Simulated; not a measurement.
# WS2 (layered bulk) (P6_3/mmc): band gap by G0W0 on HSE06

Aim: the quasiparticle gap of WS2 (layered bulk) (P6_3/mmc), starting from HSE06.

Method: HSE06, then G0W0 on it, plane waves, PAW, in the unnamed code.

### 1. Starting point

The structure is hexagonal, space group P6_3/mmc (No. 194). The conventional cell has a = 3.115 Å, b = 3.115 Å, c = 11.777 Å, α = 90.00°, β = 90.00°, γ = 120.00°. W has 6 S at 2.39 Å nearest. Nearest to S lie 3 W at 2.39 Å. Farther neighbours and most contacts between anions are not listed.

The structure was relaxed with PBEsol-D3(BJ). The runs that relaxed it are not among those shown. Spin-orbit coupling is left out unless a step names it.

The logs state that the PAW files were generated under PBE.

### 2. HSE06 levels on the mesh and at listed points

HSE06 mixes in a quarter of exact exchange at short range.

This step: DFT, HSE06, plane waves, PAW; PAW set soft_1.

File input.yaml:

```yaml
crystal:
  lattice:
    - [3.1149875803, 0.0, 0.0]
    - [-1.5574937902, 2.697658377, 0.0]
    - [0.0, 0.0, 11.7767699793]
  atoms:
    - { symbol: W, position: [0.3333333333, 0.6666666667, 0.25] }
    - { symbol: S, position: [0.6666666667, 0.3333333333, 0.3835053407] }
    - { symbol: S, position: [0.6666666667, 0.3333333333, 0.1164946593] }
    - { symbol: W, position: [0.6666666667, 0.3333333333, 0.75] }
    - { symbol: S, position: [0.3333333333, 0.6666666667, 0.8835053407] }
    - { symbol: S, position: [0.3333333333, 0.6666666667, 0.6164946593] }
kpoints:
  mp_grid: { grid: [6, 6, 2] }
  band_path:
    path:
      - [0.0, 0.0, 0.0]
      - [0.5, 0.0, 0.0]
      - [0.33333333, 0.33333333, 0.0]
      - [0.0, 0.0, 0.5]
      - [0.5, 0.0, 0.5]
      - [0.33333333, 0.33333333, 0.5]
      - [0.1666666667, 0.1666666667, 0.0]
    npoints: 1
hamiltonian:
  xc: hse06
  pseudopotentials: { kind: paw, paw: { folder: soft_1 } }
scf:
  occupations: { method: fixed }
  n_extra_bands: 6
output:
  eigenvalues: true
```

The run is started by

```console
$ dft run input.yaml --threads 3 --pin off --max-ram 92160MiB --backend cuda --events-out ev --progress --plain --runs-dir out --devices 1 --max-vram 13GiB
```

Numbers of over 12 decimals in the logs are rounded to 6 here.

The log of the run:

```text
scf.n_extra_bands = 6 over 26 filled bands (N_el = 52.0): the run solves 32 bands
GPUs: using 1 of 1 available (devices: 1).
Engine: dft, x86_64-unknown-linux-gnu
Pseudopotentials: kind: paw
Pseudopotential: W, paw, valence charge 14, recommended cutoff 420 eV (normal), soft_1/W.paw
Pseudopotential: S, paw, valence charge 6, recommended cutoff 420 eV (normal), soft_1/S.paw
Functional definition: HSE06
  parameter a = 0.25
  parameter omega = 0.11/bohr
  exchange = pbe_x - a*pbe_x_sr(omega) + a*exact_x_sr(omega)
  correlation = pbe_c
davidson cushion auto → on  (no smearing: the cushion is to keep the highest requested band from converging to the state above it; pin scf.eigensolver.cushion to override)
device memory: the entry about to start is reckoned to put 1.0 GiB on a device that reports 47.8 GiB free (of which the cap on the GPU budget leaves the run 13.0 GiB)
GPU FFT provider: cuFFT
GPU libraries: cuBLAS 13.8.2, cuFFT 12.4.0, cuSOLVER 12.3.4
Crystal: 6 atoms, lattice volume = 98.962 Å³
Basis set: ecut = 420 eV, 1923 PW (Γ)
Bands: 32, of which v1, the nominal top of the filled ones, is band 26 counted from 1 (25 counted from 0)
Symmetry: 24 space group operations
Space group: P63/mmc (ITA 194), of the structure as read, at distance tolerance 4.6e-5 Å
k-points: 14 of 72
Non-local potential: W, projectors of the file, l = 0: 3, l = 1: 2, l = 2: 2, l = 3: 1
Non-local potential: S, projectors of the file, l = 0: 2, l = 1: 2, l = 2: 1
PAW form: soft (Blöchl's): semilocal exchange-correlation on the pseudo side does not see the compensation charge
PAW frozen core: W, regenerated for the run's functional, and the local potential with it (the file was generated under x = pbe(κ = 0.804, μ = 0.219515), c = pbe(β = 0.066725))
PAW frozen core: S, regenerated for the run's functional, and the local potential with it (the file was generated under x = pbe(κ = 0.804, μ = 0.219515), c = pbe(β = 0.066725))
PAW one-centre angular grid: W, 590 points (default); XC on 64 Gauss nodes
PAW one-centre angular grid: S, 110 points (default); XC on 64 Gauss nodes
Initial density: superposition of atomic densities (chi_scale 0.1, normalization cell, long waves kept (reshape's long-wave potential 0.02 eV rms))
Initial wavefunctions: pseudopotential atomic-orbital guess
GPU buffer pool allocated for 46080 grid points (all kernels)
GPU transforms: local potential and band sums: pruned to the plane-wave sphere, on 24×24×80
Functional: x = pbe(κ = 0.804, μ = 0.219515), c = pbe(β = 0.066725), warm-up for x = pbe(κ = 0.804, μ = 0.219515) + 0.25 (exact − pbe) at short range (hse, ω = 0.207870 Å⁻¹), c = pbe(β = 0.066725); HSE06 as pw.x's `hse` composes it (authors' and Libxc's form: `xc: wpbeh`)
SCF iter   1: F=—  HF=-24385.477567 eV  |F-HF|=—  |Δ(HF+E_count)|=         —  Δρ=4.41e-2  dr2=3.09e0  ethr=1.00e-1  ⟨swp⟩=3.9  Hψ=1372  notcnv=0
preconditioner: auto → none  [insulator: Δε(μ)=0.637 eV  Ē_g=8.816 eV  n_scr=26 (ndim 8)  ℏωp=22.4 eV  f_vac=0.000]
SCF iter   2: F=—  HF=-24385.026031 eV  |F-HF|=—  |Δ(HF+E_count)|=   4.52e-1  Δρ=2.86e-2  dr2=2.28e0  ethr=5.93e-3  ⟨swp⟩=4.0  Hψ=1301  notcnv=0
SCF iter   3: F=—  HF=-24384.845817 eV  |F-HF|=—  |Δ(HF+E_count)|=   1.80e-1  Δρ=2.07e-2  dr2=1.20e0  ethr=4.38e-3  ⟨swp⟩=3.5  Hψ=1178  notcnv=0
SCF iter   4: F=—  HF=-24384.682029 eV  |F-HF|=—  |Δ(HF+E_count)|=   1.64e-1  Δρ=9.59e-3  dr2=1.83e-1  ethr=2.30e-3  ⟨swp⟩=2.0  Hψ=994  notcnv=0
iter 5 solved again at ethr=1.15e-5 eV; its pass at ethr=3.52e-4 eV (dr2=5.99e-3 eV) is discarded
SCF iter   5: F=—  HF=-24384.656901 eV  |F-HF|=—  |Δ(HF+E_count)|=   2.51e-2  Δρ=2.14e-3  dr2=5.87e-3  ethr=1.15e-5  ⟨swp⟩=3.2  Hψ=2167  notcnv=0
SCF iter   6: F=—  HF=-24384.656167 eV  |F-HF|=—  |Δ(HF+E_count)|=   7.35e-4  Δρ=3.60e-4  dr2=1.44e-4  ethr=1.13e-5  ⟨swp⟩=2.6  Hψ=1009  notcnv=0
SCF iter   7: F=-24384.656179 eV  HF=-24384.656181 eV  |F-HF|=2.82e-6  |Δ(HF+E_count)|=   1.48e-5  Δρ=6.87e-5  dr2=4.74e-6  ethr=2.78e-7  ⟨swp⟩=4.0  Hψ=1313  notcnv=0
SCF 1 stopped early in 7 iterations: F = -24384.656179 eV  dr2 = 4.74e-6
  greatest PAW one-centre occupation: 0.999 electrons in one spin orbital (limit 2), on the W atom at site 0 (counted from 0), in its partial waves of l = 0
device memory: the entry about to start is reckoned to put 1.6 GiB (of the 1.7 GiB reckoned in all, the device holds 0.1 GiB already) on a device that reports 47.6 GiB free (of which the cap on the GPU budget leaves the run 12.9 GiB)
GPU FFT provider: cuFFT
GPU libraries: cuBLAS 13.8.2, cuFFT 12.4.0, cuSOLVER 12.3.4
Initial density: handed on by an earlier stage of this run
Initial wavefunctions: those handed on with the density
GPU buffer pool allocated for 46080 grid points (all kernels)
GPU transforms: local potential and band sums: pruned to the plane-wave sphere, on 24×24×80
Functional: x = pbe(κ = 0.804, μ = 0.219515) + 0.25 (exact − pbe) at short range (hse, ω = 0.207870 Å⁻¹), c = pbe(β = 0.066725); HSE06 as pw.x's `hse` composes it (authors' and Libxc's form: `xc: wpbeh`)
Exchange kernel: α = 0.2500, screened, ω = 0.2079 Å⁻¹, Wigner–Seitz truncation, v(0) = 1043.8546 eV·Å³, q-mesh 6×6×2, nearest image of the exchange supercell L = 18.69 Å, pair-density grid 15×15×50, without the augmentation charges, whose exchange is taken in its separable form by FFT convolution over the k-point mesh (sized by the pseudopotential files, 20×20×80 at the most), smooth part of the exact exchange by density-matrix convolution in up to 2.80 GiB of GPU memory as planned if the GPU has room (build and FFT work areas not counted)
Frozen-core exchange: fock
SCF iter   1: F=—  HF=-24388.725337 eV  |F-HF|=—  |Δ(HF+E_count)|=         —  Δρ=6.91e-3  dr2=7.73e-2  ethr=9.12e-8  ⟨swp⟩=7.6  Hψ=2693  notcnv=0
preconditioner: auto → none  [insulator: Δε(μ)=1.159 eV  Ē_g=10.126 eV  n_scr=26 (ndim 8)  ℏωp=22.4 eV  f_vac=0.004]
SCF iter   2: F=—  HF=-24388.704155 eV  |F-HF|=—  |Δ(HF+E_count)|=   2.12e-2  Δρ=1.32e-3  dr2=2.84e-3  ethr=9.12e-8  ⟨swp⟩=6.2  Hψ=2253  notcnv=0
SCF iter   3: F=—  HF=-24388.716553 eV  |F-HF|=—  |Δ(HF+E_count)|=   1.24e-2  Δρ=8.99e-4  dr2=8.17e-4  ethr=9.12e-8  ⟨swp⟩=5.1  Hψ=1990  notcnv=0
SCF iter   4: F=—  HF=-24388.716307 eV  |F-HF|=—  |Δ(HF+E_count)|=   2.46e-4  Δρ=1.24e-4  dr2=4.48e-5  ethr=9.12e-8  ⟨swp⟩=4.0  Hψ=1577  notcnv=0
SCF iter   5: F=-24388.716730 eV  HF=-24388.716738 eV  |F-HF|=7.68e-6  |Δ(HF+E_count)|=   4.31e-4  Δρ=1.46e-4  dr2=1.40e-5  ethr=1.25e-8  ⟨swp⟩=4.1  Hψ=1753  notcnv=0
SCF 2 stopped early in 5 iterations: F = -24388.716730 eV  dr2 = 1.40e-5
  greatest PAW one-centre occupation: 1.000 electrons in one spin orbital (limit 2), on the W atom at site 3 (counted from 0), in its partial waves of l = 0
hybrid outer 1: dexx = +1.609e-2 eV, tail = 6.04e-5 eV
GPU FFT provider: cuFFT
GPU libraries: cuBLAS 13.8.2, cuFFT 12.4.0, cuSOLVER 12.3.4
GPU buffer pool allocated for 46080 grid points (all kernels)
GPU transforms: local potential and band sums: pruned to the plane-wave sphere, on 24×24×80
Exchange kernel: α = 0.2500, screened, ω = 0.2079 Å⁻¹, Wigner–Seitz truncation, v(0) = 1043.8546 eV·Å³, q-mesh 6×6×2, nearest image of the exchange supercell L = 18.69 Å, pair-density grid 15×15×50, without the augmentation charges, whose exchange is taken in its separable form by FFT convolution over the k-point mesh (sized by the pseudopotential files, 20×20×80 at the most), smooth part of the exact exchange by density-matrix convolution in up to 2.80 GiB of GPU memory as planned if the GPU has room (build and FFT work areas not counted)
Frozen-core exchange: fock
SCF iter   1: F=—  HF=-24388.716845 eV  |F-HF|=—  |Δ(HF+E_count)|=         —  Δρ=6.08e-5  dr2=1.87e-6  ethr=5.81e-7  ⟨swp⟩=3.0  Hψ=1024  notcnv=0
preconditioner: auto → none  [insulator: Δε(μ)=1.201 eV  Ē_g=10.075 eV  n_scr=26 (ndim 8)  ℏωp=22.4 eV  f_vac=0.004]
SCF iter   2: F=—  HF=-24388.716845 eV  |F-HF|=—  |Δ(HF+E_count)|=   4.89e-7  Δρ=2.79e-5  dr2=5.74e-7  ethr=3.30e-9  ⟨swp⟩=3.5  Hψ=1317  notcnv=0
iter 3 solved again at ethr=4.11e-11 eV; its pass at ethr=8.02e-10 eV (dr2=2.14e-8 eV) is discarded
SCF iter   3: F=—  HF=-24388.716845 eV  |F-HF|=—  |Δ(HF+E_count)|=   1.43e-7  Δρ=5.25e-6  dr2=1.77e-7  ethr=4.11e-11  ⟨swp⟩=2.5  Hψ=2241  notcnv=0
SCF iter   4: F=-24388.716846 eV  HF=-24388.716846 eV  |F-HF|=2.71e-8  |Δ(HF+E_count)|=   9.21e-7  Δρ=5.19e-6  dr2=4.29e-8  ethr=4.11e-11  ⟨swp⟩=4.8  Hψ=1704  notcnv=0
SCF 3 converged in 4 iterations: F = -24388.716846 eV  dr2 = 4.29e-8
hybrid outer 2: dexx = +1.414e-6 eV, tail = 1.01e-7 eV, Δε = 1.56e-3 eV (about 8.77e-5 eV left of the loop's levels)
device memory: the entry about to start is reckoned to put 0.6 GiB on a device that reports 49.2 GiB free (of which the cap on the GPU budget leaves the run 13.0 GiB)
NSCF: frozen V_eff on 7 k-points
hybrid SCF converged: 2 outer / 9 inner (+7 warm-up), last move |dexx| = 1.41e-6 eV, tail = 1.01e-7 eV
Stability not checked: this state was not tested for a lower state beside it, because the functional holds exact exchange (a hybrid, or Hartree-Fock), whose exchange loop this test does not read (fock_operator; see scf.lower_state_search)
Free energy (F): -24388.716846 eV
Frozen-core exchange: fock
Harris-Foulkes:  -24388.716846 eV  (|F-HF|=2.71e-8)
Internal energy: -24388.716846 eV  (E = F + TS)
E sigma→0 (E₀):  -24388.716846 eV
Fermi energy:    12.783999 eV
--- Per-component energies (eV) ---
  E_band       = -401.440933
  E_kinetic    = 1271.138589
  E_local      = -3010.604292  (includes V_loc(G=0)·N_el)
  E_nonlocal   = 90.350960
  E_hartree    = 1246.236152
  E_xc         = -714.887267
  E_vxc        = -637.521795  (∫ρ·V_xc dr)
  E_exx        = -127.227026  (= α·E_x^exact, valence–valence)
  E_paw        = -19643.635096  (= ΣΔE_a)
  E_vpaw       = -352.830628  (= ΣTr[D̂ρ^β])
  E_aug_tail   = 0.000304  (compensation charges beyond the density's cutoff)
  E_ewald      = -3493.869098
  E_core_change = -6.220072  (= ΣΔE_core)
  E_smearing   = -0.000000  (= −TS)
  E_closure    = -0.000000  (closes the sum)
  Σ components = -24388.716846   (vs F -24388.716846, Δ=-3.64e-12)
--- Band table (eV; the first three rows and the last of 14) ---
  k-point 0: bands = [... 22 lower, 10.2327, 11.0743, 11.2069, 12.7840, 15.6008, 15.6008, 15.6940, 15.6940, ... 2 higher]
  k-point 1: bands = [... 22 lower, 10.1740, 10.1740, 12.4105, 12.4105, 15.6480, 15.6480, 15.6480, 15.6480, ... 2 higher]
  k-point 2: bands = [... 22 lower, 9.9411, 11.0362, 11.0810, 11.6338, 14.8277, 15.1786, 15.5640, 15.6165, ... 2 higher]
  k-point 13: bands = [... 22 lower, 8.9168, 8.9168, 11.8793, 11.8793, 14.5356, 14.5356, 15.8103, 15.8103, ... 2 higher]
```

Run time: 16 s. Hardware: 1 × NVIDIA H100 80GB HBM3 (shared by 6 runs) with 3 threads of AMD EPYC 7R13 (Zen 3), shared host; peak memory 1.3 GiB; 26 s of CPU time.

The column dr2 measures how far the density is from self-consistency, as an energy; F and HF (Harris–Foulkes) agree once it is small.

This step gave:

| Quantity | Value |
| --- | --- |
| gap | 1.201 eV |
| valence top at | Γ |
| conduction bottom at | k = (0.167, 0.167, 0.000) |
| least direct gap | 2.447 eV |
| exact-exchange fraction | 0.25 |

Over mesh and listed points the gap is 1.201 eV, from k = Γ to k = (0.167, 0.167, 0.000). The least direct gap found is 2.447 eV, at k = (0.333, 0.333, 0.000).

(Continued in part 2 of 2.)

[Paths, hosts, dates, memory and timing lines, banners, echoed tables and standing remarks are left out of the program output.]

[Logs are printed without paths, hosts, clocks, repeated set-up lines and the standing remarks that a program may print on its own settings, such as how far it seeks lower states.]

[Runs of the session that timed out or met a known fault of the program may be left out.]

[Cells called generated may have been cut or substituted from an entry of the Crystallography Open Database or the Materials Project.]

[Hosts, paths, dates, database ids (printed as entryN), source tags and the programs' standing remarks are cut or masked in the printed files.]

[Where an RPA ε∞ is given, it is that of the G0W0 mesh and is not shown converged in it. Names of k-points follow the symmetry that the program found, which can be lower than the space group named. Band edges on a path are those of the sampled points; other points can move an edge, and change direct to indirect where valleys lie close.]

[Hybrid gaps are those of their k-mesh and are not shown converged in it.]
